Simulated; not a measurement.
# Is the response still linear at 0.25 V/Å? 2H-MoSSe bilayer, 2H (AA')

The dipole of a slab grows in proportion to a weak field along its normal. Does the weak-field slope carry to a strong field?

**Method.** Plane waves with PAW datasets (the program's set soft_2), PBE-D3(BJ); atoms held at their relaxed places, 18 Å of vacuum, dipole correction, cell area 8.95 Å², 18×18 k-points, smearing 0.05 eV. Without field the slab has a gap of 0.87 eV.

```
  run  field (V/Å)  dipole (e·Å)
run 1        −0.03      −0.08551
run 2         0.00      −0.06948
run 3         0.03      −0.05344
run 4         0.25             ?
```

**Question.** What value belongs in the row marked “?”, and how far can the other rows tell?

A least-squares line through the 3 rows shown has slope 0.534500 and intercept −0.069477; no row lies more than 0.00001 e·Å off it. A perfect conductor with that slope would be 180.95 × 0.53450 / 8.95 = 10.81 Å thick. At 0.25 it gives 0.534500 × 0.25 + (−0.069477) = 0.06415 e·Å, beyond the rows fitted. Rounding and scatter of the rows alone allow about ±0.00004 e·Å there.

The run itself gives 0.06434 e·Å: a miss of +0.00019 e·Å. That is under 1 % of the induced dipole, so the response is still linear.

**Limits.** Ions are held, so this is the electronic response. Of the series that stay linear within 1 %, this collection keeps about one in seven, and it keeps all that bend.

Measured cost of this study's runs, whether or not they are used above (MoSeS, 6 atoms), all on 4 threads of Arm Neoverse V1, shared host:

| run | level | k-mesh | cutoff | runs | wall time |
| --- | --- | --- | --- | --- | --- |
| cell relaxation | PBE-D3(BJ) | 12×12×1 | 420 eV | 1 | 77 s |
| SCF, bands and DOS | PBE-D3(BJ) | 18×18×1 | 420 eV | 2 | 32 to 33 s each |
| SCF and bands | PBE-D3(BJ) | 18×18×1 | 420 eV | 4 | 22 to 24 s each |
| relaxation of atoms | PBE-D3(BJ) | 12×12×1 | 420 eV | 2 | 22 to 26 s each |
| SCF | LDA | 6×6×1 | 420 eV | 2 | 3.5 s each |
| SCF | PBE | 6×6×1 | 420 eV | 2 | 3.7 s each |
| SCF | r2SCAN | 6×6×1 | 500 eV | 2 | 8.3 s each |
| SCF | HSE06 | 6×6×1 | 420 eV | 2 | 42 to 43 s each |

[Logs are printed without paths, hosts, clocks, repeated set-up lines and the standing remarks that a program may print on its own settings, such as how far it seeks lower states.]
